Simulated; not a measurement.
## TaSi2As4 monolayer: dipole of the cell against applied field, fitted and tested on a withheld row

System: TaSi2As4 monolayer, 4 As, 2 Si and 1 Ta in the cell. Cell as run: a = 3.653, b = 3.653, c = 27.870 Å, angles 90.0, 90.0, 120.0°, 7 atoms. From the study “TaSi2As4 monolayer in a perpendicular field”.

Method: plane-wave DFT, r2SCAN-D4, built-in PAW; response to a field along the normal, atoms held. The program's warnings: stability check not made and xc potential rough in thin density. There is no gap over 0.03 eV, with or without the field. For an open d or f shell that can be the fault of a semilocal functional without a Hubbard term. Spin-orbit coupling is left out, which matters for the bands of elements this heavy. The outer anions sit over the metal atoms, one of several polytypes of such layers and not the lowest for every compound.

Results; the value marked ? is withheld:

| applied field (V/Å) | dipole of the cell (e·Å) |
| --- | --- |
| -0.25 | -0.1893 |
| -0.03 | -0.0227 |
| 0 | 0.0000 |
| 0.03 | 0.0227 |
| 0.15 | ? |
| 0.25 | 0.1893 |

Choose a law, fit it, and give the withheld dipole of the cell (applied field = 0.15 V/Å).

**Law.** In a weak field the induced dipole is proportional to the field, so the points should lie on a straight line whose intercept is the permanent dipole. In symbols, p = c0 + c1 F, with dipole of the cell in e·Å.

**Fit.** Least squares on 5 rows: the means are 0 for F and 0 for the value; the sums about the means are Sxx = 0.1268 and Sxy = 0.096012. So c1 = Sxy/Sxx = 0.757192 and c0 = 0 − c1 × 0 = 0.

| applied field (V/Å) | computed | fit | computed − fit |
| --- | --- | --- | --- |
| -0.25 | -0.1893 | -0.18930 | 0.00000 |
| -0.03 | -0.0227 | -0.02272 | 0.00002 |
| 0 | 0.0000 | 0.00000 | 0.00000 |
| 0.03 | 0.0227 | 0.02272 | -0.00002 |
| 0.25 | 0.1893 | 0.18930 | 0.00000 |

The slope, 0.757 e Å²/V, is the response of the cell; times 14.40 eV Å it is a polarisability volume α of 10.9 Å³. Over the cell's area of 11.55 Å², 4πα/A = 11.9 Å, which in a slab model is d (1 − 1/ε).

**Prediction.** At applied field = 0.15 V/Å the law predicts 0.11358 e·Å. The computed value is 0.1135 e·Å, 0.00008 below the prediction (0.1 % of it). The row lies between fitted rows, so this is an interpolation. The miss is 7.8 times the rms residual of the fit, 0.00001.

Wall times in the study that this comes from, which may hold more runs than are used here (r2SCAN-D4, spin-polarised, TaSi2As4, 7 atoms, k-mesh 18×18×1, cutoff 500 eV), all on 4 threads of AMD EPYC 9R45 (Zen 5), shared host:

| run | runs | wall time |
| --- | --- | --- |
| SCF, bands and DOS | 2 | 53 to 54 s each |
| SCF and bands | 4 | 41 to 42 s each |

[Hosts, paths, dates, database ids (printed as entryN), source tags and the programs' standing remarks are cut or masked in the printed files.]

[Maps of the electrostatic potential energy from the program leave out the sawtooth potential of an applied field or a dipole correction, so their vacuum need not be flat; planar profiles and work functions include it.]
